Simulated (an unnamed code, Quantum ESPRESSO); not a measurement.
# Band edges of honeycomb BAs, 1 layer under strain, part 2 of 2

How do the band edges of honeycomb BAs, 1 layer move against the vacuum when the sheet is stretched?

Quantum ESPRESSO 7.5; plane-wave DFT, PBE, GBRV ultrasoft pseudopotentials; geometry by the unnamed code with PAW datasets.

So far: Set-up; Relaxation with the unnamed code.

## 3. Running the series

Under ESM bc1 levels count from the vacuum, or from the mean of the two vacuum levels where the sheet has a dipole, so band edges at unlike strains can be compared.

Level of this step: plane-wave DFT, PBE, GBRV ultrasoft pseudopotentials (Quantum ESPRESSO 7.5).

run.py

```python
import json
import numpy as np
from ase import Atoms
from ase.calculators.espresso import Espresso, EspressoProfile

profile = EspressoProfile(command='mpirun -n 2 pw.x -nk 2', pseudo_dir='../pseudo')
pseudopotentials = {'As': 'as_pbe_v1.uspp.F.UPF', 'B': 'b_pbe_v1.4.uspp.F.UPF'}
system = {'ecutwfc': 40, 'ecutrho': 200, 'occupations': 'smearing', 'smearing': 'fd', 'degauss': 0.002}


def calculator(name, kpts, **extra):
    data = dict(control=dict(tprnfor=True, verbosity='high', disk_io='none'),
                system=system | extra,
                electrons=dict(conv_thr=1e-09, mixing_beta=0.4, mixing_mode='plain',
                               electron_maxstep=100))
    return Espresso(profile=profile, directory=name, pseudopotentials=pseudopotentials, kpts=kpts, input_data=data)


def centre(atoms):
    z = atoms.positions[:, 2]
    atoms.positions[:, 2] -= (z.max() + z.min()) / 2  # ESM wants the slab about z = 0
    return atoms

sheet = Atoms(
    ['As', 'B'],
    scaled_positions=[
        [0.6666666667, 0.3333333333, 0.4999998767],
        [0.3333333333, 0.6666666667, 0.5000001233]],
    cell=[
        [3.384183091425, 0.000000000000, 0.000000000000],
        [-1.692091545712, 2.930788528232, 0.000000000000],
        [0.000000000000, 0.000000000000, 15.000000000000]],
    pbc=True)

rows = []
for strain in [-0.03, -0.015, 0.0, 0.015, 0.03]:
    atoms = sheet.copy()
    atoms.set_cell(sheet.cell.array * [[1 + strain], [1 + strain], [1]], scale_atoms=True)
    atoms = centre(atoms)
    atoms.calc = calculator(f's{strain:+.3f}', (12, 12, 1), assume_isolated='esm', esm_bc='bc1', nbnd=8)
    energy = atoms.get_potential_energy()
    levels = np.array([atoms.calc.get_eigenvalues(kpt=i) for i in range(len(atoms.calc.get_ibz_k_points()))])
    top, bottom = levels[:, 3].max(), levels[:, 4].min()
    direct = (levels[:, 4] - levels[:, 3]).min()
    rows.append([strain, energy, top, bottom, direct])
    print(f'strain {strain:+.3f}: E = {energy:.5f} eV, valence top {top:.3f}, conduction bottom {bottom:.3f}, '
          f'gap {bottom - top:.3f}, least direct gap {direct:.3f} eV')

x, energy, top, bottom, direct = np.array(rows).T
area = np.linalg.norm(np.cross(*sheet.cell[:2]))
stiffness = np.polyfit(x, energy, 2)[0] / area * 16.0218  # C11 + C12, heights clamped
print(f'valence and conduction edges move by {np.polyfit(x, top, 1)[0]:.2f} and {np.polyfit(x, bottom, 1)[0]:.2f} eV per unit biaxial strain')
print(f'C11 + C12 with clamped heights: {stiffness:.1f} N/m')
json.dump(dict(rows=rows, stiffness=stiffness), open('result.json', 'w'))
```

On the command line:

```bash
> OMP_NUM_THREADS=1 python run.py
```

Output:

```text
strain -0.030: E = -634.04510 eV, valence top -4.745, conduction bottom -4.064, gap 0.680, least direct gap 0.680 eV
strain -0.015: E = -634.12972 eV, valence top -4.826, conduction bottom -4.107, gap 0.719, least direct gap 0.719 eV
strain +0.000: E = -634.16188 eV, valence top -4.900, conduction bottom -4.147, gap 0.753, least direct gap 0.753 eV
strain +0.015: E = -634.14812 eV, valence top -4.968, conduction bottom -4.186, gap 0.782, least direct gap 0.782 eV
strain +0.030: E = -634.09441 eV, valence top -5.029, conduction bottom -4.223, gap 0.806, least direct gap 0.806 eV
valence and conduction edges move by -4.74 and -2.64 eV per unit biaxial strain
C11 + C12 with clamped heights: 165.4 N/m
```

The input that ASE wrote for the first run, and its log:

```
&CONTROL
   verbosity        = 'high'
   tprnfor          = .true.
   disk_io          = 'none'
   pseudo_dir       = '../pseudo'
/
&SYSTEM
   nbnd             = 8
   ecutwfc          = 40
   ecutrho          = 200
   occupations      = 'smearing'
   degauss          = 0.002
   smearing         = 'fd'
   assume_isolated  = 'esm'
   esm_bc           = 'bc1'
   ntyp             = 2
   nat              = 2
   ibrav            = 0
/
&ELECTRONS
   electron_maxstep = 100
   conv_thr         = 1e-09
   mixing_mode      = 'plain'
   mixing_beta      = 0.4
/
&IONS
/
&CELL
/
&FCP
/
&RISM
/
ATOMIC_SPECIES
As 74.921595 as_pbe_v1.uspp.F.UPF
B 10.81 b_pbe_v1.4.uspp.F.UPF

K_POINTS automatic
12 12 1  0 0 0

CELL_PARAMETERS angstrom
3.28265759868225 0.00000000000000 0.00000000000000
-1.64132879934064 2.84286487238504 0.00000000000000
0.00000000000000 0.00000000000000 15.00000000000000

ATOMIC_POSITIONS angstrom
As 1.6413287995 0.9476216240 -0.0000018495  
B -0.0000000002 1.8952432484 0.0000018495
```

```text
Program PWSCF v.7.5 starts
[citation notice left out]

     Parallel version (MPI & OpenMP), running on       2 processor cores
     Number of MPI processes:                 2
     Threads/MPI process:                     1

     MPI processes distributed on     1 nodes
[... 1 line left out ...]

Warning: card &CELL ignored
Warning: card &FCP ignored
Warning: card &RISM ignored

     Current dimensions of program PWSCF are:
     Max number of different atomic species (ntypx) = 10
     Max number of k-points (npk) =  40000
     Max angular momentum in pseudopotentials (lmaxx) =  4
     Message from routine setup:
     using ibrav=0 with symmetry is DISCOURAGED, use correct ibrav instead

     K-points division:     npool     =       2
     Subspace diagonalization in iterative solution of the eigenvalue problem:
     a serial algorithm will be used

     G-vector sticks info
     --------------------
     sticks:   dense  smooth     PW     G-vecs:    dense   smooth      PW
     Sum         517     421    121                45007    32227    5403

     Using Slab Decomposition

     bravais-lattice index     =            0
     lattice parameter (alat)  =       6.2033  a.u.
     unit-cell volume          =     944.6472 (a.u.)^3
     number of atoms/cell      =            2
     number of atomic types    =            2
     number of electrons       =         8.00
     number of Kohn-Sham states=            8
     kinetic-energy cutoff     =      40.0000  Ry
     charge density cutoff     =     200.0000  Ry
     scf convergence threshold =      1.0E-09
     mixing beta               =       0.4000
     number of iterations used =            8  plain     mixing
     Exchange-correlation=  SLA  PW   PBX  PBC
                           (   1   4   3   4   0   0   0)

     Effective Screening Medium Method
     =================================
     Boundary Conditions: Vacuum-Slab-Vacuum
     total charge in unit cell        =   0.0000
     grid points for fit at edges     =        4

[... 10 lines left out ...]
     PseudoPot. # 1 for As read from file:
     ../pseudo/as_pbe_v1.uspp.F.UPF
     Pseudo is Ultrasoft + core correction, Zval =  5.0
     Generated by new atomic code, or converted to UPF format
     Using radial grid of  875 points,  6 beta functions with:
                l(1) =   0
                l(2) =   0
                l(3) =   1
                l(4) =   1
                l(5) =   2
                l(6) =   2
     Q(r) pseudized with  8 coefficients,  rinner =    1.300   1.300   1.300
                                                       1.300   1.300

     PseudoPot. # 2 for B  read from file:
     ../pseudo/b_pbe_v1.4.uspp.F.UPF
     Pseudo is Ultrasoft + core correction, Zval =  3.0
     Generated by new atomic code, or converted to UPF format
     Using radial grid of  781 points,  4 beta functions with:
                l(1) =   0
[... 393 lines left out ...]
[... 1 line left out ...]

     negative rho (up, down):  1.553E-04 0.000E+00

[... 1 line left out ...]

     total energy              =     -46.60145923 Ry
     estimated scf accuracy    <       0.00000020 Ry

     iteration # 10     ecut=    40.00 Ry     beta= 0.40
[... 1 line left out ...]

[... 1 line left out ...]
------------------
     c_bands:  1 eigenvalues not converged
[... 1 line left out ...]

     negative rho (up, down):  1.566E-04 0.000E+00

[... 1 line left out ...]

     End of self-consistent calculation

          k = 0.0000 0.0000 0.0000 (  4041 PWs)   bands (ev):

   -19.0816  -9.0709  -6.2342  -6.2342  -1.3023  -0.1399   0.3803   0.3818

     occupation numbers
     1.0000   1.0000   1.0000   1.0000   0.0000   0.0000   0.0000   0.0000

[... 72 lines left out ...]

     the Fermi energy is    -4.4044 ev

!    total energy              =     -46.60145923 Ry
     estimated scf accuracy    <          3.1E-10 Ry
     smearing contrib. (-TS)   =      -0.00000001 Ry
     internal energy E=F+TS    =     -46.60145923 Ry

     The total energy is F=E-TS. E is the sum of the following terms:
     one-electron contribution =      35.72138680 Ry
     hartree contribution      =     -17.17629632 Ry
     xc contribution           =     -34.59470899 Ry
     ewald contribution        =     -30.55184072 Ry

     convergence has been achieved in  10 iterations

     negative rho (up, down):  1.566E-04 0.000E+00

     Forces acting on atoms (cartesian axes, Ry/au):

     atom    1 type  1   force =     0.00000000    0.00000000    0.00000000
     atom    2 type  2   force =     0.00000000    0.00000000    0.00000000
     The non-local contrib.  to forces
     atom    1 type  1   force =     0.00000000    0.00000000    0.00000000
     atom    2 type  2   force =     0.00000000    0.00000000    0.00000000
     The ionic contribution  to forces
     atom    1 type  1   force =    -0.00000000    0.00000000   -0.00002034
     atom    2 type  2   force =     0.00000000   -0.00000000    0.00002034
     The local contribution  to forces
     atom    1 type  1   force =    -0.00000000    0.00000000    0.00004740
     atom    2 type  2   force =     0.00000000   -0.00000000   -0.00002269
     The core correction contribution to forces
     atom    1 type  1   force =     0.00000000   -0.00000000    0.00000001
     atom    2 type  2   force =    -0.00000000    0.00000000   -0.00000011
     The Hubbard contrib.    to forces
     atom    1 type  1   force =     0.00000000    0.00000000    0.00000000
     atom    2 type  2   force =     0.00000000    0.00000000    0.00000000
     The SCF correction term to forces
     atom    1 type  1   force =    -0.00000000    0.00000000    0.00000000
     atom    2 type  2   force =    -0.00000000    0.00000000    0.00000000

     Total force =     0.000000     Total SCF correction =     0.000000
     Message from routine punch:
     Nothing written, as per user request (disk_io='none')

[... 1 line left out ...]

[... 1 line left out ...]

[... 1 line left out ...]

[... 3 lines left out ...]

[... 1 line left out ...]

[... 2 lines left out ...]

[... 1 line left out ...]

[... 1 line left out ...]

=------------------------------------------------------------------------------=
   JOB DONE.
=------------------------------------------------------------------------------=
```

Numbers from this step:

```
biaxial stiffness : 165.4 N/m
```

Table of band edge from the vacuum level by biaxial strain:

```csv
biaxial strain (%),valence top (eV),conduction bottom (eV)
-3.00,-4.74,-4.06
-1.50,-4.83,-4.11
0.00,-4.90,-4.15
1.50,-4.97,-4.19
3.00,-5.03,-4.22
```

Gap against biaxial strain:

```csv
biaxial strain (%),on the mesh (eV),least direct (eV)
-3.00,0.680,0.680
-1.50,0.719,0.719
0.00,0.753,0.753
1.50,0.782,0.782
3.00,0.806,0.806
```

The energy over the lowest by biaxial strain:

```csv
biaxial strain (%),energy over the lowest (meV)
-3.00,117
-1.50,32.2
0.00,0
1.50,13.8
3.00,67.5
```

## 4. Running the series: RPBE, GBRV ultrasoft

Level of this step: plane-wave DFT, RPBE, GBRV ultrasoft pseudopotentials made under PBE (Quantum ESPRESSO 7.5). input_dft overrides the functional of the files.

run.py is the input of step 3 with these lines changed:

```diff
@@ -7,3 +7,3 @@
 pseudopotentials = {'As': 'as_pbe_v1.uspp.F.UPF', 'B': 'b_pbe_v1.4.uspp.F.UPF'}
-system = {'ecutwfc': 40, 'ecutrho': 200, 'occupations': 'smearing', 'smearing': 'fd', 'degauss': 0.002}
+system = {'ecutwfc': 40, 'ecutrho': 200, 'input_dft': 'rpbe', 'occupations': 'smearing', 'smearing': 'fd', 'degauss': 0.002}
```

On the command line:

```bash
> OMP_NUM_THREADS=1 python run.py
```

Output:

```text
strain -0.030: E = -635.23162 eV, valence top -4.651, conduction bottom -3.970, gap 0.681, least direct gap 0.681 eV
strain -0.015: E = -635.32934 eV, valence top -4.734, conduction bottom -4.012, gap 0.722, least direct gap 0.722 eV
strain +0.000: E = -635.37431 eV, valence top -4.809, conduction bottom -4.053, gap 0.757, least direct gap 0.757 eV
strain +0.015: E = -635.37301 eV, valence top -4.878, conduction bottom -4.091, gap 0.787, least direct gap 0.787 eV
strain +0.030: E = -635.33143 eV, valence top -4.940, conduction bottom -4.128, gap 0.812, least direct gap 0.812 eV
valence and conduction edges move by -4.81 and -2.64 eV per unit biaxial strain
C11 + C12 with clamped heights: 166.6 N/m
```

Read from the output:

* biaxial stiffness: 166.6 N/m

Table of band edge from the vacuum level by biaxial strain:

```csv
biaxial strain (%),valence top (eV),conduction bottom (eV)
-3.00,-4.65,-3.97
-1.50,-4.73,-4.01
0.00,-4.81,-4.05
1.50,-4.88,-4.09
3.00,-4.94,-4.13
```

Gap against biaxial strain:

```csv
biaxial strain (%),on the mesh (eV),least direct (eV)
-3.00,0.681,0.681
-1.50,0.722,0.722
0.00,0.757,0.757
1.50,0.787,0.787
3.00,0.812,0.812
```

The energy over the lowest by biaxial strain:

```csv
biaxial strain (%),energy over the lowest (meV)
-3.00,143
-1.50,45.0
0.00,0
1.50,1.30
3.00,42.9
```

## 5. By hand

Under equal strain ε in the plane, E = A (C11 + C12) ε². From the points at ±1.5 %: d²E/dε² = (32.16 + 13.76 − 2 × 0.00) meV / 0.015² = 204 eV, and 204/(2 × 9.918 Å²) × 16.02 = 165 N/m.

## 6. Summary of results

```yaml
c11_c12_heights_clamped_pbe_gbrv_ultrasoft: 165 N/m
gap_on_the_mesh_at_zero_strain_pbe_gbrv_ultrasoft: 0.75 eV
valence_top_below_the_vacuum_at_zero_strain_pbe_gbrv_ultrasoft: 4.90 eV
shift_of_the_valence_top_per_unit_biaxial_strain_pbe_gbrv_ultrasoft: -4.7 eV
shift_of_the_conduction_bottom_per_unit_biaxial_strain_pbe_gbrv_ultrasoft: -2.6 eV
c11_c12_heights_clamped_rpbe_gbrv_ultrasoft_made_under_pbe: 167 N/m
gap_on_the_mesh_at_zero_strain_rpbe_gbrv_ultrasoft_made_under_pbe: 0.76 eV
valence_top_below_the_vacuum_at_zero_strain_rpbe_gbrv_ultrasoft_made_under_pbe: 4.81 eV
shift_of_the_valence_top_per_unit_biaxial_strain_rpbe_gbrv_ultrasoft_made_under_pbe: -4.8 eV
shift_of_the_conduction_bottom_per_unit_biaxial_strain_rpbe_gbrv_ultrasoft_made_under_pbe: -2.6 eV
```

**Reading.** The sheet's biaxial stiffness comes to 165 N/m and its gap at zero strain to 0.75 eV (PBE, GBRV ultrasoft). From −3 % to +3 % the gap on the mesh goes from 0.68 to 0.81 eV; it is direct at every strain. Zero strain is the PBE cell; under RPBE the energy is lowest near +0.8 %, so its stiffness is taken away from its own minimum. Semilocal gaps are too small. Spin-orbit coupling is left out; depending on the atoms that carry the levels of interest, it can split and shift them by tens to hundreds of meV.

[Logs are printed without paths, hosts, clocks, repeated set-up lines and the standing remarks that a program may print on its own settings, such as how far it seeks lower states.]

[Hosts, paths, dates, database ids (printed as entryN), source tags and the programs' standing remarks are cut or masked in the printed files.]

[Maps of the electrostatic potential energy from the unnamed code leave out the sawtooth potential of an applied field or a dipole correction, so their vacuum need not be flat; planar profiles and work functions include it.]
